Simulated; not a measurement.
# Barriers and T(E) in Si/CaF2/CoSi2, part 6 of 6

Is Si/CaF2/CoSi2 a contact for electrons or for holes? The semiconductor is Si diamond(111), undoped, with its far face capped by hydrogen, and the metal is CoSi2 fluorite(111), with CaF2 fluorite(111) between them (whole trilayers). After relaxation the nearest pair at the metal is Si–F at 3.82 Å, at a slant, too long for a bond. The common net has a side of 3.882 Å, which strains the semiconductor by +0.4 %, the layer between by -0.4 % and the metal by +2.4 %, against typed lattice constants near PBE's. The first steps treat the bulk crystals alone.

PBE DFT, plane waves, PAW files (the session's first sound run).

So far. Step 7 (T(E) from the semiconductor into the metal, atomic …): The semiconductor's channels close between -0.30 and +0.35 eV. In the worse lead the potential repeats within 11 meV, which the program lets pass.

### 9. The first cell with another functional, cutoff 500 eV

This step: r2SCAN DFT, plane waves, PAW files; ballistic transmission by layer matching between semi-infinite leads.

System of this step: Si/CaF2/CoSi2. The cell holds 54 atoms: 38 Si, 4 F, 2 Ca, 9 Co and 1 H. Its edges and angles: a = 3.882 Å, b = 3.882 Å, c = 95.103 Å, α = 90.0°, β = 90.0°, γ = 120.0°. Regions: left electrode, 20 atoms (20 Si); barrier, 6 atoms (4 F and 2 Ca); right electrode, 27 atoms (18 Si and 9 Co). Vacuum lies along c.

r2SCAN opens the gap somewhat, so the first cell is run again with it to see how the barriers share the change.

input.yaml reads:

```yaml
crystal:
  lattice:
    - [3.882, 0.0, 0.0]
    - [-1.941, 3.3619106175, 0.0]
    - [0.0, 0.0, 95.102785746]
  atoms:
    - { symbol: Si, position: [0.66666667, 0.33333333, 0.162981556] }
    - { symbol: Si, position: [0.0, 0.0, 0.171228631] }
    - { symbol: Si, position: [0.0, 0.0, 0.1961404178] }
    - { symbol: Si, position: [0.33333333, 0.66666667, 0.2043874928] }
    - { symbol: Si, position: [0.33333333, 0.66666667, 0.2292992797] }
    - { symbol: Si, position: [0.66666667, 0.33333333, 0.2375463547] }
    - { symbol: Si, position: [0.66666667, 0.33333333, 0.2624581415] }
    - { symbol: Si, position: [0.0, 0.0, 0.2707052165] }
    - { symbol: Si, position: [0.0, 0.0, 0.2956170033] }
    - { symbol: Si, position: [0.33333333, 0.66666667, 0.3038640783] }
    - { symbol: Si, position: [0.33333333, 0.66666667, 0.3287758652] }
    - { symbol: Si, position: [0.66666667, 0.33333333, 0.3370229402] }
    - { symbol: Si, position: [0.66666667, 0.33333333, 0.361934727] }
    - { symbol: Si, position: [0.0, 0.0, 0.370181802] }
    - { symbol: Si, position: [0.0, 0.0, 0.3950935889] }
    - { symbol: Si, position: [0.33333333, 0.66666667, 0.4033406638] }
    - { symbol: Si, position: [0.33333333, 0.66666667, 0.4282524507] }
    - { symbol: Si, position: [0.66666667, 0.33333333, 0.4364995257] }
    - { symbol: Si, position: [0.66666667, 0.33333333, 0.4615916203] }
    - { symbol: Si, position: [0.0, 0.0, 0.4683282603] }
    - { symbol: F, position: [0.33333333, 0.66666667, 0.4994889903] }
    - { symbol: Ca, position: [0.66666667, 0.33333333, 0.5082962702] }
    - { symbol: F, position: [0.0, 0.0, 0.5166086204] }
    - { symbol: F, position: [0.66666667, 0.33333333, 0.5331270984] }
    - { symbol: Ca, position: [0.0, 0.0, 0.5417183166] }
    - { symbol: F, position: [0.33333333, 0.66666667, 0.5500216877] }
    - { symbol: Si, position: [0.66666667, 0.33333333, 0.5825924306] }
    - { symbol: Co, position: [0.0, 0.0, 0.5888597966] }
    - { symbol: Si, position: [0.33333333, 0.66666667, 0.596547059] }
    - { symbol: Si, position: [0.0, 0.0, 0.613275257] }
    - { symbol: Co, position: [0.33333333, 0.66666667, 0.6209263951] }
    - { symbol: Si, position: [0.66666667, 0.33333333, 0.6285775332] }
    - { symbol: Si, position: [0.33333333, 0.66666667, 0.6453057312] }
    - { symbol: Co, position: [0.66666667, 0.33333333, 0.6529568693] }
    - { symbol: Si, position: [0.0, 0.0, 0.6606080074] }
    - { symbol: Si, position: [0.66666667, 0.33333333, 0.6773362054] }
    - { symbol: Co, position: [0.0, 0.0, 0.6849873435] }
    - { symbol: Si, position: [0.33333333, 0.66666667, 0.6926384816] }
    - { symbol: Si, position: [0.0, 0.0, 0.7093666797] }
    - { symbol: Co, position: [0.33333333, 0.66666667, 0.7170178177] }
    - { symbol: Si, position: [0.66666667, 0.33333333, 0.7246689558] }
    - { symbol: Si, position: [0.33333333, 0.66666667, 0.7413971539] }
    - { symbol: Co, position: [0.66666667, 0.33333333, 0.7490482919] }
    - { symbol: Si, position: [0.0, 0.0, 0.75669943] }
    - { symbol: Si, position: [0.66666667, 0.33333333, 0.7734276281] }
    - { symbol: Co, position: [0.0, 0.0, 0.7810787662] }
    - { symbol: Si, position: [0.33333333, 0.66666667, 0.7887299042] }
    - { symbol: Si, position: [0.0, 0.0, 0.8054581023] }
    - { symbol: Co, position: [0.33333333, 0.66666667, 0.8131092404] }
    - { symbol: Si, position: [0.66666667, 0.33333333, 0.8207603784] }
    - { symbol: Si, position: [0.33333333, 0.66666667, 0.8374885765] }
    - { symbol: Co, position: [0.66666667, 0.33333333, 0.8451397146] }
    - { symbol: Si, position: [0.0, 0.0, 0.8527908527] }
    - { symbol: H, position: [0.66666667, 0.33333333, 0.1472091473] }
kpoints:
  mp_grid: { grid: [8, 8, 1] }
scf:
  occupations: { method: fermi_dirac, width: 0.1 }
  max_iter: 150
hamiltonian:
  xc: r2scan
efield:
  axis: 3
  dipole_correction: true
output:
  transmission:
    kmesh: [12, 12]
    e_range: [-2.5, 2.5]
    de: 0.05
    leads: [[8, 10], [39, 42]]
  dos: { projected: true, e_range: [-6, 5], de: 0.05 }
  write_potential: true
  write_density: true
  volumetric_format: npy
```

Command:

```bash
$ dft run input.yaml --threads 8 --pin off --max-ram 24576MiB --backend cpu --events-out ev --progress --plain --runs-dir out
```

Numbers of over 12 decimals in the logs are rounded to 6 here.

The program printed:

```text
[...]
Crystal: 54 atoms, lattice volume = 1241.180 Å³
Basis set: ecut = 500 eV, 31385 PW (Γ), exchange–correlation on 120×120×2880 points (64 copies of the dense FFT grid, shifted against one another)
Bands: 231, of which v1, the nominal top of the filled ones, is band 177 counted from 1 (176 counted from 0)
Symmetry: 6 space group operations
[...]
k-points: 10 of 64 (time reversal used)
[...]
SCF iter   1: F=—  HF=-77385.300432 eV  |F-HF|=—  |Δ(HF+E_count)|=         —  Δρ=1.28e-2  dr2=1.41e1  dr2_τ=7.59e-1  ethr=1.77e-3  p=-0.066 e·Å  D=-9.58e-3 V/Å  ΔV_dip=0.91 eV  dr2_dipole=4.60e0  V_vac-E_F(+/−)=4.82/3.91 eV  ⟨swp⟩=8.2  Hψ=12329  notcnv=0  defer=157
[...]
SCF iter  25: F=-77386.001898 eV  HF=-77386.001898 eV  |F-HF|=4.07e-8  |Δ(HF+E_count)|=   1.90e-8  Δρ=9.03e-7  dr2=6.22e-8  dr2_τ=6.05e-10  ethr=2.82e-11  p=-0.052 e·Å  D=-7.57e-3 V/Å  ΔV_dip=0.72 eV  dr2_dipole=5.84e-9  V_vac-E_F(+/−)=5.11/4.39 eV  ⟨swp⟩=17.3  Hψ=11590  notcnv=0
SCF 1 converged in 25 iterations: F = -77386.001898 eV  dr2 = 6.22e-8
[...]
transmission: 130 of 1235 steps passed
transmission: 253 of 1235 steps passed
[...]
transmission: 1235 of 1235 steps passed
[...]
SCF converged after 25 iterations
Free energy (F): -77386.001898 eV
[...]
Internal energy: -77385.552094 eV  (E = F + TS)
E sigma→0 (E₀):  -77385.776996 eV
Entropy (-TS):   -0.449803 eV (-8.330 meV/atom)
Fermi energy:    4.535113 eV
Dipole field:    D = -0.007530 V/Å  (p = -0.051649 e·Å, saw-weighted, corrected)
Work function:   Φ+ = 5.1077 eV   Φ− = 4.3916 eV
[...]
--- Band table (eV; the first three rows and the last of 10) ---
  k-point 0: bands = [... 173 lower, 5.8139, 5.8669, 5.9383, 6.0445, 6.1655, 6.1793, 6.2145, 6.2996, ... 50 higher]
  k-point 1: bands = [... 173 lower, 5.2934, 5.5754, 5.7205, 5.8088, 6.0457, 6.1275, 6.1602, 6.2273, ... 50 higher]
  k-point 2: bands = [... 173 lower, 4.4597, 4.6671, 4.6790, 4.7672, 5.0790, 5.3090, 5.3640, 5.5386, ... 50 higher]
  k-point 9: bands = [... 173 lower, 3.7785, 3.9061, 4.0036, 4.0356, 4.0542, 4.0725, 4.3111, 4.6385, ... 50 higher]
--- Transmission ---
  basis      : 139 plane waves across, 65 finite elements along
  points     : 19, standing for a mesh of 12 x 12
[...]
channels       : 0.000000e0 a spin
[...]
slowest decay  : 0.0911 /Å at (0.0000, 0.0000)
[...]
channels       : 1.270833e0 a spin
[...]
slowest decay  : 0.0736 /Å at (0.4167, 0.0833)
  junction   : crystal 0 to crystal 1, 29.69 to 66.67 Å
    transmission   : 0.000000e0 a spin
[...]
```

Wall time 7.7 min (8 threads of Arm Neoverse V2, shared host); peak memory 15 GiB; 58 min of CPU time.

Numbers from this step:

```yaml
free_energy: -77386.0019 eV
fermi_energy: 4.535 eV
potential_step_in_the_lower_lead: 1.8 meV
potential_step_in_the_upper_lead: 12.8 meV
work_function_upper_face: 5.108 eV
work_function_lower_face: 4.392 eV
dipole_along_the_normal: -0.05165 e·Å
dipole_field: -0.007530 V/Å
```

One spin. Table of transmission, zone mean by energy, zero at the Fermi level:

```tsv
energy (eV)	transmission, zone mean
-2.50	9.9e-6
-2.40	3.5e-5
-2.35	2.7e-5
-2.25	9.5e-6
-2.10	4.4e-6
-1.95	2.6e-6
-1.80	3.0e-6
-1.70	1.5e-6
-1.55	2.3e-6
-1.40	1.7e-6
-1.30	1.3e-6
-1.15	1.1e-6
-1.00	1.2e-6
-0.90	1.2e-6
-0.75	9.6e-7
-0.60	7.9e-7
-0.45	9.6e-8
-0.35	0
-0.20	0
-0.05	0
0.00	0
0.05	0
0.20	0
0.35	0
0.45	0
0.60	2.0e-8
0.75	1.9e-8
0.90	2.4e-8
1.00	8.0e-8
1.15	1.3e-7
1.30	1.2e-7
1.40	7.1e-8
1.55	1.0e-6
1.70	7.9e-6
1.80	1.5e-5
1.85	1.7e-5
1.95	1.1e-5
2.10	1.2e-5
2.25	1.7e-5
2.35	4.7e-5
2.40	5.5e-5
2.50	2.9e-5
```

One spin. The open channels, zone mean by energy, zero at the Fermi level:

```tsv
energy (eV)	lower lead	upper lead
-2.400	1.63	1.15
-2.200	1.59	1.44
-2.000	1.47	1.53
-1.800	1.34	1.88
-1.600	1.02	1.77
-1.400	0.729	1.11
-1.200	0.646	1.63
-1.000	0.354	1.55
-0.800	0.312	1.88
-0.600	0.146	1.92
-0.400	0.00694	1.71
-0.200	0	1.52
0.000	0	1.27
0.200	0	1.27
0.400	0.0417	0.979
0.600	0.125	0.979
0.800	0.292	0.736
1.000	0.583	0.653
1.200	0.75	0.556
1.400	0.944	0.514
1.600	1.32	0.444
1.800	1.49	0.840
2.000	1.99	0.924
2.200	2.15	1.13
2.400	2.38	1.38
```

Projected DOS an atom over height of the atomic layer and energy from the Fermi level. Layers: H Si Si Si Si Si Si Si Si Si Si Si Si Si Si Si Si Si Si Si Si F Ca F F Ca F Si Co Si Si Co Si Si Co Si Si Co Si Si Co Si Si Co Si Si Co Si Si Co Si Si Co Si; projections on atoms miss part of the total, and the computed bands can run out at the top of the range; a column is the mean of 4 neighbouring layers, the last of those left over.

Ten even steps from '_' (0.00 states/eV) to '@' (2.35 states/eV), each cell a mean:
```
..........____..............
..........____..........::::
::::::::::____..::::::::....
::::::::::____..............
..::::::::____..............
::::::::::____..::::::::....
..::::::..____....__..__....
__......__________________::
__________________________..
______________............::
__________..__::....::....==
______________------==--::==
__......______##----**----@@
..::::::::____@@++++@@++++%%
::::::::::____==::::==::::++
::::::::--____::::::--::::--
::----::::____::::::::::::::
..::::::::**@@------==----::
....::::..##==::::::::::::..
........__==++..............
__________++==............__
__________::::............__
```
Columns: height of the atomic layer (Å) from 16.1 to 80.7 (not evenly spaced); rows upwards: energy from the Fermi level (eV) from -6 to 5.

The semiconductor's channels close between -0.40 and +0.40 eV. In the worse lead the potential repeats within 13 meV, which the program lets pass.

### 10. Results

```yaml
valence_edge_of_the_semiconductor_lead_against_the_fermi_level_6_planes: -0.30 eV
conduction_edge_of_the_semiconductor_lead_against_the_fermi_level_6_planes: +0.35 eV
valence_edge_of_the_semiconductor_lead_against_the_fermi_level_9_planes: -0.30 eV
conduction_edge_of_the_semiconductor_lead_against_the_fermi_level_9_planes: +0.35 eV
valence_edge_of_the_semiconductor_lead_against_the_fermi_level_12_planes: -0.30 eV
conduction_edge_of_the_semiconductor_lead_against_the_fermi_level_12_planes: +0.35 eV
valence_edge_of_the_semiconductor_lead_against_the_fermi_level_r2scan: -0.40 eV
conduction_edge_of_the_semiconductor_lead_against_the_fermi_level_r2scan: +0.40 eV
```

In words: The metal's Fermi level lies in the gap of the semiconductor, 0.35 eV under the first conduction channel and 0.30 eV over the last valence one, as read in the lead, away from the contact; bands can bend on the way there. The edges are read from the typed mesh and energy grid, to 0.05 eV at best. Adding 6 atomic planes to the layer under the metal moves the conduction edge by +0.00 eV, about one grid step or less. r2SCAN moves the edges to -0.40 and +0.40 eV, 0.80 eV apart on the grid against 0.65 eV. The semiconductor is undoped and only a few nanometres thick, with its far face capped by hydrogen. A semilocal functional narrows gaps, and the two barriers add up to the gap, so their sum is too small. No spin-orbit coupling, phonons, disorder or image charges enter; the interfaces are ordered, one cell wide and lattice-matched by strain. Semilocal gaps are too small, which can bring a band edge of the barrier nearer to the Fermi level than it is.

[Logs are printed without paths, hosts, clocks, repeated set-up lines and the standing remarks that a program may print on its own settings, such as how far it seeks lower states.]

[Hosts, paths, dates, database ids (printed as entryN), source tags and the programs' standing remarks are cut or masked in the printed files.]
